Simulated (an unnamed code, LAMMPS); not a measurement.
# Aqueous H3O+ and triflate, 4.2 mol of acid per kg of water at 300 K (156 atoms): cost and accuracy of settings, part 2 of 4

Aim: see how far forces, energy, pressure and gap of aqueous H3O+ and triflate, 4.2 mol of acid per kg of water at 300 K (156 atoms) move when the settings change, and what each change costs. A setting counts as converged where the r.m.s. difference of forces stays under 1 % of the r.m.s. force.

unnamed code; Kohn-Sham DFT, PBE+D4, PAW (set soft_2), plane waves.

The cell: 52 O, 3 S, 3 C, 9 F and 89 H. The network of contacts between molecules at the start is that of the classical potential that made the cell. The density was typed from a rule of thumb and may lie off the real one at this temperature. Only the Γ point is sampled in the main run, in a cell whose shortest periodic width is 12 Å.

So far. Step 4 (Support functions high): Forces differ from the reference by 11 meV/Å r.m.s., 1.6 % of their size, over a tolerance of 1 %; the energy by -6.1 meV/atom and the pressure by -0.075 GPa. It took 12 min and 21 cycles; the reference's time can't be set against it, since the two runs asked for unlike analyses.

### 5. Norm-conserving potentials (1320 eV)

Another set of potentials is tried, to see how much of the result hangs on them. Both sets freeze the same number of core electrons. Besides, the cutoff goes from 420 to 1320 eV.

This step: Kohn-Sham DFT, PBE+D4, norm-conserving pseudopotentials, plane waves (unnamed code).

Contents of input.yaml:

```yaml
crystal:
  lattice:
    - [11.82524, 0.0, 0.0]
    - [0.0, 11.82524, 0.0]
    - [0.0, 0.0, 11.82524]
  atoms:
    [... the 156 atom lines of step 3 ...]
kpoints:
  mp_grid: { grid: [1, 1, 1] }
hamiltonian:
  xc: pbe
  dispersion: d4
  pseudopotentials: { kind: nc }
scf:
  occupations: { method: fixed }
output:
  forces: true
  stress: true
  populations: intrinsic
  dos:
    method: { smearing: { sigma: 0.1 } }
    de: 0.1
    projected: { site_lists: { C: [C], F: [F], H: [H], O: [O], S: [S] } }
  eigenvalues: true
```

The run is started by

```console
dft run input.yaml --threads 8 --pin off --max-ram 15872MiB --backend cpu --events-out ev --progress --plain --runs-dir out
```

What it wrote:

```text
[...]
Crystal: 156 atoms, lattice volume = 1653.598 Å³
Basis set: ecut = 1320 eV, 180179 PW (Γ), exchange–correlation on 288×288×288 points (8 copies of the dense FFT grid, shifted against one another)
Bands: 403, of which v1, the nominal top of the filled ones, is band 247 counted from 1 (246 counted from 0)
Symmetry: 1 space group operations
[...]
k-points: 1
[...]
SCF iter   1: F=—  HF=-33168.205554 eV  |F-HF|=—  |Δ(HF+E_count)|=         —  Δρ=1.25e-1  dr2=2.16e2  ethr=3.10e-3  ⟨swp⟩=6.0  Hψ=1843  notcnv=0  defer=152
[...]
SCF iter  11: F=—  HF=-33102.058492 eV  |F-HF|=—  |Δ(HF+E_count)|=   5.38e-7  Δρ=8.68e-6  dr2=1.11e-6  ethr=1.11e-9  ⟨swp⟩=2.0  Hψ=503  notcnv=0  defer=149
SCF iter  12: F=-33102.058491 eV  HF=-33102.058491 eV  |F-HF|=1.78e-8  |Δ(HF+E_count)|=   1.30e-7  Δρ=2.66e-6  dr2=9.76e-8  ethr=2.02e-11  ⟨swp⟩=22.0  Hψ=4537  notcnv=0
SCF 1 converged in 12 iterations: F = -33102.058491 eV  dr2 = 9.76e-8
SCF converged after 12 iterations
Free energy (F): -33102.058491 eV
[...]
Internal energy: -33102.058491 eV  (E = F + TS)
E sigma→0 (E₀):  -33102.058491 eV
Fermi energy:    -1.184748 eV
[...]
Σ components = -33102.058491   (vs F -33102.058491, Δ=0.00e0)
--- Forces (eV/Å), atoms counted from 1 ---
  atom   1  O     -1.81645489     0.56401107    -0.60673127
  atom   2  S      3.42224043     0.13040464    -0.53119762
  atom   3  O     -0.28471758    -0.38827728     2.18399284
  atom   4  O     -0.74383249    -0.55801377     0.02488868
[...]
atom 156  H     -0.48357007     0.82130251     0.61343037
  max |Σ_I F_I| component: 1.57e-4 eV/Å
--- Stress (GPa, compression-positive) ---
       -1.927860      -0.167386       0.399779
       -0.167386      -1.167286      -0.749183
        0.399779      -0.749183      -1.291582
  P = ⅓ Tr σ = -1.4622 GPa (-14.622 kbar)
--- Band table (eV) ---
[...]
--- intrinsic populations: 156 sites ---
  site symbol       q [e]
     0      O      6.8566
     1      S      3.7352
     2      O      6.9210
[...]
155      H      0.6119
  spilling = -0.000000 (of n_electrons = 494.000000)
```

It took 2.2 min on 8 threads of Arm Neoverse N1, shared host; peak memory 8.8 GiB; 17 min of CPU time.

Forces differ from the reference by 26 meV/Å r.m.s., 3.6 % of their size; the pressure by -0.12 GPa and the gap by -0.029 eV. It took 2.2 min and 12 cycles; the reference's time can't be set against it, since the two runs asked for unlike analyses.

### 6. Accuracy high

The program's preset is set to high. The cutoff stays at 420 eV, so this doesn't test the plane-wave basis.

This step: Kohn-Sham DFT, PBE+D4, PAW (set soft_2), plane waves (unnamed code).

input.yaml, the sections that differ from step 5:

```yaml
hamiltonian:
  xc: pbe
  dispersion: d4
output:
  forces: true
  stress: true
  populations: true
  dos:
    method: { smearing: { sigma: 0.15 } }
    de: 0.1
    projected: { site_lists: { C: [C], F: [F], H: [H], O: [O], S: [S] } }
  eigenvalues: true
accuracy: high
# crystal, kpoints, scf: as in step 5
```

What it wrote:

```text
[...]
Crystal: 156 atoms, lattice volume = 1653.598 Å³
Basis set: ecut = 420 eV, 32423 PW (Γ), exchange–correlation on 180×180×180 points (8 copies of the dense FFT grid, shifted against one another)
Bands: 403, of which v1, the nominal top of the filled ones, is band 247 counted from 1 (246 counted from 0)
Symmetry: 1 space group operations
[...]
k-points: 1
[...]
SCF iter   1: F=—  HF=-41661.477660 eV  |F-HF|=—  |Δ(HF+E_count)|=         —  Δρ=4.44e-3  dr2=6.14e-1  ethr=1.77e-3  ⟨swp⟩=5.0  Hψ=1515  notcnv=0  defer=154
[...]
SCF iter  12: F=—  HF=-41661.180066 eV  |F-HF|=—  |Δ(HF+E_count)|=  7.71e-10  Δρ=3.52e-7  dr2=1.74e-9  ethr=1.00e-12  ⟨swp⟩=5.0  Hψ=1116  notcnv=0
SCF iter  13: F=-41661.180066 eV  HF=-41661.180066 eV  |F-HF|=7.28e-12  |Δ(HF+E_count)|=  2.33e-10  Δρ=1.07e-7  dr2=1.54e-10  ethr=1.00e-12  ⟨swp⟩=4.0  Hψ=1020  notcnv=0
SCF 1 converged in 13 iterations: F = -41661.180066 eV  dr2 = 1.54e-10
[...]
SCF converged after 13 iterations
Free energy (F): -41661.180066 eV
[...]
Internal energy: -41661.180066 eV  (E = F + TS)
E sigma→0 (E₀):  -41661.180066 eV
Fermi energy:    -1.198524 eV
[...]
Σ components = -41661.180066   (vs F -41661.180066, Δ=0.00e0)
--- Forces (eV/Å), atoms counted from 1 ---
  atom   1  O     -1.81653825     0.53776589    -0.59670431
  atom   2  S      3.43122635     0.14624500    -0.51205611
  atom   3  O     -0.29302262    -0.39540304     2.15240285
  atom   4  O     -0.75318346    -0.54950467     0.02844526
[...]
atom 156  H     -0.49103520     0.79151045     0.58404161
  max |Σ_I F_I| component: 4.34e-6 eV/Å
--- Stress (GPa, compression-positive) ---
       -1.805656      -0.171209       0.405579
       -0.171209      -1.046539      -0.737547
        0.405579      -0.737547      -1.184660
  P = ⅓ Tr σ = -1.3456 GPa (-13.456 kbar)
--- Band table (eV) ---
[...]
--- Löwdin populations: 156 sites ---
  site symbol       q [e]
     0      O      6.7120
     1      S      3.6856
     2      O      6.7648
[...]
155      H      0.6012
  spilling = 0.012397 (of n_electrons = 494.000000)
```

It took 30 s on 8 threads; peak memory 2.3 GiB.

Forces differ from the reference by 0.021 meV/Å r.m.s., 0.0029 % of their size, well within a tolerance of 1 %.

### 7. Functional LDA (no dispersion)

LDA has no gradient correction and tends to overbind. Besides, the dispersion term is dropped.

This step: Kohn-Sham DFT, LDA, PAW (set soft_2), plane waves (unnamed code).

input.yaml: that of step 6 with these lines changed.

```diff
@@ -10,4 +10,3 @@
 hamiltonian:
-  xc: pbe
-  dispersion: d4
+  xc: lda
 scf:
@@ -23,2 +22 @@
   eigenvalues: true
-accuracy: high
```

What it wrote:

```text
[...]
Crystal: 156 atoms, lattice volume = 1653.598 Å³
Basis set: ecut = 420 eV, 32423 PW (Γ)
Bands: 403, of which v1, the nominal top of the filled ones, is band 247 counted from 1 (246 counted from 0)
Symmetry: 1 space group operations
[...]
k-points: 1
[...]
SCF iter   1: F=—  HF=-40745.679183 eV  |F-HF|=—  |Δ(HF+E_count)|=         —  Δρ=9.08e-3  dr2=1.32e0  ethr=1.77e-3  ⟨swp⟩=5.0  Hψ=1515  notcnv=0  defer=153
[...]
SCF iter  10: F=—  HF=-40745.153883 eV  |F-HF|=—  |Δ(HF+E_count)|=   6.11e-7  Δρ=3.50e-6  dr2=1.84e-7  ethr=2.02e-11  ⟨swp⟩=17.0  Hψ=3027  notcnv=0
SCF iter  11: F=-40745.153883 eV  HF=-40745.153883 eV  |F-HF|=2.07e-8  |Δ(HF+E_count)|=   5.63e-8  Δρ=9.71e-7  dr2=1.54e-8  ethr=2.02e-11  ⟨swp⟩=4.0  Hψ=1046  notcnv=0
SCF 1 converged in 11 iterations: F = -40745.153883 eV  dr2 = 1.54e-8
[...]
SCF converged after 11 iterations
Free energy (F): -40745.153883 eV
[...]
Internal energy: -40745.153883 eV  (E = F + TS)
E sigma→0 (E₀):  -40745.153883 eV
Fermi energy:    -1.424329 eV
[...]
Σ components = -40745.153883   (vs F -40745.153883, Δ=0.00e0)
--- Forces (eV/Å), atoms counted from 1 ---
  atom   1  O     -1.73004082     0.01890416    -0.30640788
  atom   2  S      3.67358457     0.19435579    -0.51739915
  atom   3  O     -0.46202435    -0.37425645     1.44346243
  atom   4  O     -1.14148764    -0.17331845     0.30976502
[...]
atom 156  H     -0.36191714     0.56367846     0.42361564
  max |Σ_I F_I| component: 3.54e-4 eV/Å
--- Stress (GPa, compression-positive) ---
       -3.662093      -0.096695       0.342664
       -0.096695      -2.872406      -0.560553
        0.342664      -0.560553      -3.110920
  P = ⅓ Tr σ = -3.2151 GPa (-32.151 kbar)
--- Band table (eV) ---
[...]
--- Löwdin populations: 156 sites ---
  site symbol       q [e]
     0      O      6.6996
     1      S      3.7023
     2      O      6.7526
[...]
155      H      0.5995
  spilling = 0.012192 (of n_electrons = 494.000000)
```

The job ended after 24 s (8 threads; peak memory 2 GiB).

Keys that differ from the reference: hamiltonian.dispersion removed and hamiltonian.xc = "lda".

Forces differ from the reference by 234 meV/Å r.m.s., 32 % of their size; the pressure by -1.9 GPa and the gap by -0.28 eV.

### 8. Functional HSE06+D4

HSE06 mixes in a quarter of exact exchange at short range, which counters self-interaction, at a higher cost. Besides, the parameters of the dispersion term change with the functional.

This step: Kohn-Sham DFT, HSE06+D4, PAW (set soft_2), plane waves (unnamed code).

input.yaml, the sections that differ from step 7:

```yaml
hamiltonian:
  xc: hse06
  dispersion: d4
output:
  forces: true
  stress: true
  populations: intrinsic
  dos:
    method: { smearing: { sigma: 0.1 } }
    de: 0.1
    projected: { site_lists: { C: [C], F: [F], H: [H], O: [O], S: [S] } }
  eigenvalues: true
# crystal, kpoints, scf: as in step 7
```

What it wrote:

```text
Warning: output.stress: scf.convergence.dr2_threshold = 1e-7 eV (the SCF's general default) is looser than the 1.6e-9 eV advised for a printed stress (1e-10 eV for each atom of the cell: 156, of which 16 are counted). What an SCF threshold leaves in a stress goes as its square root, and in the free energy as the threshold itself, and one threshold admits the most on a small cell: [...]
Warning: output.stress: scf.exx.energy_threshold = 1e-6 eV is looser than the 1.6e-7 eV advised for a stress under a hybrid functional (1e-8 eV for each atom of the cell: 156, of which 16 are counted). Every SCF of the exchange loop can meet its threshold on dr2 while the loop round them stops early: [...]
[...]
davidson cushion auto → on  (no smearing: the cushion is to keep the highest requested band from converging to the state above it; pin scf.eigensolver.cushion to override)
Crystal: 156 atoms, lattice volume = 1653.598 Å³
Basis set: ecut = 420 eV, 32423 PW (Γ), exchange–correlation on 160×160×160 points (8 copies of the dense FFT grid, shifted against one another)
Bands: 403, of which v1, the nominal top of the filled ones, is band 247 counted from 1 (246 counted from 0)
Symmetry: 1 space group operations
[...]
k-points: 1
[...]
SCF iter   1: F=—  HF=-41660.783916 eV  |F-HF|=—  |Δ(HF+E_count)|=         —  Δρ=4.43e-3  dr2=6.14e-1  ethr=1.77e-3  ⟨swp⟩=10.0  Hψ=2319  notcnv=0
[...]
iter 5 solved again at ethr=9.88e-8 eV; its pass at ethr=1.06e-6 eV (dr2=4.88e-4 eV) is discarded
SCF iter   5: F=-41660.502076 eV  HF=-41660.502319 eV  |F-HF|=2.43e-4  |Δ(HF+E_count)|=   1.18e-3  Δρ=2.29e-4  dr2=4.92e-4  ethr=9.88e-8  ⟨swp⟩=2.0  Hψ=1981  notcnv=0
SCF 1 stopped early in 5 iterations: F = -41660.502076 eV  dr2 = 4.92e-4
[...]
Exchange kernel: α = 0.2500, screened, ω = 0.2079 Å⁻¹, Wigner–Seitz truncation, v(0) = 974.5329 eV·Å³, q-mesh 1×1×1, nearest image of the exchange supercell L = 11.83 Å, pair-density grid 60×60×60, without the augmentation charges, whose exchange is taken in its separable form (sized by the pseudopotential files, [...]
Frozen-core exchange: fock
SCF iter   1: F=—  HF=-41650.818771 eV  |F-HF|=—  |Δ(HF+E_count)|=         —  Δρ=6.90e-3  dr2=6.87e-1  ethr=9.96e-7  ⟨swp⟩=10.0  Hψ=2418  notcnv=0
[...]
SCF iter   6: F=—  HF=-41650.757667 eV  |F-HF|=—  |Δ(HF+E_count)|=   5.77e-3  Δρ=3.48e-4  dr2=1.95e-3  ethr=2.43e-8  ⟨swp⟩=6.0  Hψ=1608  notcnv=0
SCF iter   7: F=-41650.757083 eV  HF=-41650.757102 eV  |F-HF|=1.90e-5  |Δ(HF+E_count)|=   5.65e-4  Δρ=5.22e-5  dr2=3.30e-5  ethr=2.43e-8  ⟨swp⟩=4.0  Hψ=1551  notcnv=0
SCF 2 stopped early in 7 iterations: F = -41650.757083 eV  dr2 = 3.30e-5
  Residual-converged pass: ⟨swp⟩=3.0  Hψ=934  notcnv=0  max |occ|·‖R‖ = 4.9e-6 eV (tolerance 6.7e-6 eV)  dr2=3.30e-5  dr2_onsite=1.71e-6  max |Δocc| = 0.0e0
[...]
hybrid outer 1: dexx = +1.760e-1 eV, tail = 2.24e-4 eV
[...]
Frozen-core exchange: fock
SCF iter   1: F=—  HF=-41650.756054 eV  |F-HF|=—  |Δ(HF+E_count)|=         —  Δρ=4.92e-5  dr2=2.92e-5  ethr=2.27e-7  ⟨swp⟩=7.0  Hψ=1033  notcnv=0
[...]
SCF iter   5: F=-41650.756050 eV  HF=-41650.756050 eV  |F-HF|=2.20e-9  |Δ(HF+E_count)|=   5.09e-8  Δρ=6.33e-7  dr2=6.51e-9  ethr=3.58e-11  ⟨swp⟩=4.0  Hψ=1003  notcnv=0
SCF 3 converged in 5 iterations: F = -41650.756050 eV  dr2 = 6.51e-9
[...]
hybrid outer 2: dexx = +3.189e-6 eV, tail = 4.05e-8 eV, Δε = 2.41e-3 eV (about 3.56e-5 eV left of the loop's levels), ΔF = 1.44e-2 eV/Å (tail 1.03e-3)
[...]
Frozen-core exchange: fock
SCF iter   1: F=—  HF=-41650.756051 eV  |F-HF|=—  |Δ(HF+E_count)|=         —  Δρ=1.22e-6  dr2=7.67e-9  ethr=4.10e-11  ⟨swp⟩=11.0  Hψ=1187  notcnv=0
SCF iter   2: F=-41650.756051 eV  HF=-41650.756051 eV  |F-HF|=1.82e-10  |Δ(HF+E_count)|=   2.10e-9  Δρ=3.31e-7  dr2=6.46e-10  ethr=6.43e-12 (applied; sched 1.51e-12)  ⟨swp⟩=3.0  Hψ=889  notcnv=0
SCF 4 converged in 2 iterations: F = -41650.756051 eV  dr2 = 6.46e-10
[...]
the search or the solves at the SCF's close seem to have found levels that the self-consistency loop had missed (the run counts 1). By its estimate they hold under 1e-12 electrons; where the run keeps them, the occupations were computed again with them
hybrid SCF converged: 3 outer / 14 inner (+5 warm-up), last move |dexx| = 1.05e-9 eV, tail = 1.40e-9 eV
[...]
Free energy (F): -41650.756051 eV
Frozen-core exchange: fock
[...]
Internal energy: -41650.756051 eV  (E = F + TS)
E sigma→0 (E₀):  -41650.756051 eV
Fermi energy:    -2.625178 eV
[...]
Σ components = -41650.756051   (vs F -41650.756051, Δ=0.00e0)
--- Forces (eV/Å), atoms counted from 1 ---
  atom   1  O     -1.89984496    -0.60789030    -0.04602239
  atom   2  S      4.36956365     0.51588202    -0.43871360
  atom   3  O     -0.73055879    -0.57857144     0.96440910
  atom   4  O     -1.58923486     0.18228874     0.62677575
[...]
atom 156  H     -0.56895175     1.22788606     0.96366694
  max |Σ_I F_I| component: 8.44e-5 eV/Å
--- Stress (GPa, compression-positive) ---
       -4.671850      -0.006476       0.404576
       -0.006476      -3.747519      -0.734834
        0.404576      -0.734835      -4.154885
  P = ⅓ Tr σ = -4.1914 GPa (-41.914 kbar)
--- Band table (eV) ---
[...]
--- intrinsic populations: 156 sites ---
  site symbol       q [e]
     0      O      6.8876
     1      S      3.6801
     2      O      6.9507
[...]
155      H      0.5994
  spilling = -0.000000 (of n_electrons = 494.000000)
```

The job ended after 7 min (8 threads; peak memory 5.2 GiB).

The program notes that the exchange threshold is loose for the stress and the SCF threshold is loose for the stress.

Forces differ from the reference by 408 meV/Å r.m.s., 57 % of their size; the pressure by -2.8 GPa and the gap by +1.9 eV. It took 7 min and 19 cycles; the reference's time can't be set against it, since the two runs asked for unlike analyses.

Read from the output:

* free energy: -41650.7561 eV
* free energy per atom: -266.9920 eV/atom
* SCF cycles: 19
* pressure: -4.191 GPa
* r.m.s. force component: 0.9774 eV/Å
* longest force: 4.526 eV/Å
* Fermi energy: -2.625 eV
* gap (highest filled to lowest empty level): 5.892 eV

Length of the force by element and coordination:

| element | coordination | atoms | mean length of the force (eV/Å) | spread | least | most |
| --- | --- | --- | --- | --- | --- | --- |
| C | all | 3 | 3.98 | 0.394 | 3.60 | 4.53 |
| F | all | 9 | 2.01 | 0.520 | 1.28 | 3.07 |
| H | all | 89 | 1.54 | 0.405 | 0.315 | 2.45 |
| O | all | 52 | 1.28 | 0.501 | 0.583 | 2.80 |
| O | 1 | 9 | 1.76 | 0.583 | 0.759 | 2.80 |
| O | 2 | 40 | 1.11 | 0.339 | 0.583 | 1.78 |
| O | 3 | 3 | 2.04 | 0.373 | 1.69 | 2.56 |
| S | all | 3 | 3.26 | 1.10 | 1.79 | 4.42 |

Intrinsic-atomic-orbital charges by element and coordination:

| element | coordination | atoms | mean charge (e) | spread | least | most |
| --- | --- | --- | --- | --- | --- | --- |
| C | all | 3 | 0.639 | 0.0159 | 0.619 | 0.658 |
| F | all | 9 | -0.269 | 0.0167 | -0.294 | -0.245 |
| H | all | 89 | 0.395 | 0.0182 | 0.366 | 0.450 |
| O | all | 52 | -0.798 | 0.0722 | -0.951 | -0.573 |
| O | 1 | 9 | -0.898 | 0.0214 | -0.951 | -0.876 |
| O | 2 | 40 | -0.792 | 0.0254 | -0.841 | -0.736 |
| O | 3 | 3 | -0.575 | 0.0017 | -0.577 | -0.573 |
| S | all | 3 | 2.30 | 0.0177 | 2.28 | 2.32 |

Density of states as counts of states in windows of 1 eV (from the Fermi level), total and the larger projections:

| from (eV) | to (eV) | total | O p | F p | H s |
| --- | --- | --- | --- | --- | --- |
| -14 | -13 | 0.1 | 0.0 | 0.0 | 0.0 |
| -13 | -12 | 0.0 | 0.0 | 0.0 | 0.0 |
| -12 | -11 | 6.0 | 0.7 | 2.3 | 0.1 |
| -11 | -10 | 3.3 | 0.5 | 1.7 | 0.1 |
| -10 | -9 | 23.4 | 8.4 | 7.5 | 2.5 |
| -9 | -8 | 11.3 | 7.3 | 0.3 | 2.4 |
| -8 | -7 | 40.4 | 27.2 | 0.8 | 10.2 |
| -7 | -6 | 55.9 | 28.8 | 14.1 | 9.5 |
| -6 | -5 | 23.6 | 9.5 | 11.6 | 1.4 |
| -5 | -4 | 31.3 | 20.6 | 6.3 | 2.0 |
| -4 | -3 | 38.2 | 31.7 | 0.9 | 2.0 |
| -3 | -2 | 44.4 | 38.8 | 0.7 | 1.3 |
| -2 | -1 | 57.7 | 56.3 | 0.0 | 0.3 |
| -1 | 0 | 29.6 | 29.1 | 0.0 | 0.1 |
| 0 | 1 | 0.9 | 0.9 | 0.0 | 0.0 |
| 1 | 5 | 0.0 | 0.0 | 0.0 | 0.0 |

With fixed occupations the program's Fermi level is the highest filled level; weight inside the gap is the broadening of levels at its edges.

Between -26 and -14 eV lie 110 more states.

The levels nearest the highest filled one (over half full), pooled over k-points and spins:

| level less the highest filled one (eV) | occupation |
| --- | --- |
| -0.563 | 2 |
| -0.477 | 2 |
| -0.393 | 2 |
| -0.314 | 2 |
| -0.239 | 2 |
| 0 | 2 |
| 5.89 | 0 |
| 6.47 | 0 |
| 6.62 | 0 |
| 6.65 | 0 |
| 6.78 | 0 |
| 6.83 | 0 |

(Continued in part 3 of 4.)

[Logs are printed without paths, hosts, clocks, repeated set-up lines and the standing remarks that a program may print on its own settings, such as how far it seeks lower states.]

[Hosts, paths, dates, database ids (printed as entryN), source tags and the programs' standing remarks are cut or masked in the printed files.]
